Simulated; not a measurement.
# Calculated records

**BaTi2Cu2, from a guessed structure to a relaxed one**

It takes space group I4/mmm (No. 139, tetragonal). Conventional cell: a = 4.585 Å, b = 4.585 Å, c = 10.117 Å, α = 90.00°, β = 90.00°, γ = 90.00°. Ba has 8 Cu at 3.41 Å and 10 Ti at 3.51 to 3.59 Å nearest. Nearest to Cu lie 4 Ti at 2.49 Å and 4 Cu at 3.24 Å and 4 Ba at 3.41 Å. Nearest to Ti lie 4 Cu at 2.49 Å and 1 Ti at 3.09 Å and 5 Ba at 3.51 to 3.59 Å. Farther neighbours are not listed.

```
Ba Cu Ti
1.0
    -2.29267    2.29267    5.05849
     2.29267   -2.29267    5.05849
     2.29267    2.29267   -5.05849
Ba Cu Ti
1 2 2
Direct
  0.00000 0.00000 0.00000
  0.25000 0.75000 0.50000
  0.75000 0.25000 0.50000
  0.34718 0.34718 0.00000
  0.65282 0.65282 0.00000
```

```yaml
method: DFT, PBEsol, plane-wave PAW, files of the set soft_1, scalar-relativistic, ferromagnetic start, cell and ions relaxed at zero pressure; PAW set soft_1
program: unnamed code
settings: cutoff 420 eV, 9×9×9 k-mesh, Fermi-Dirac occupations, smearing width 0.05 eV, collinear spin, PAW set soft 1, starting moments 0 0.6 0.6 1 1 μB
cost: 1 run, 2.2 min in all on 4 threads of Arm Neoverse V2, shared host (the runs of this entry)
notes: The program’s warnings: seeded moment not kept. Spin-orbit coupling is left out, which can matter for elements this heavy.
space_group_relaxed: I4/mmm
conventional_cell: a = 4.585, b = 4.585, c = 10.117 Å; α = 90.0°, β = 90.0°, γ = 90.0°
volume_per_atom: 21.27 Å³ (guess 19.23)
total_moment: 0.00 μB in the cell of 5 atoms
```

BaTi2Cu2 relaxes to I4/mmm with a = 4.585, b = 4.585 and c = 10.117 Å. The guessed volume was 10 % too small.

[Logs are printed without paths, hosts, clocks, repeated set-up lines and the standing remarks that a program may print on its own settings, such as how far it seeks lower states.]

[Hosts, paths, dates, database ids (printed as entryN), source tags and the programs' standing remarks are cut or masked in the printed files.]
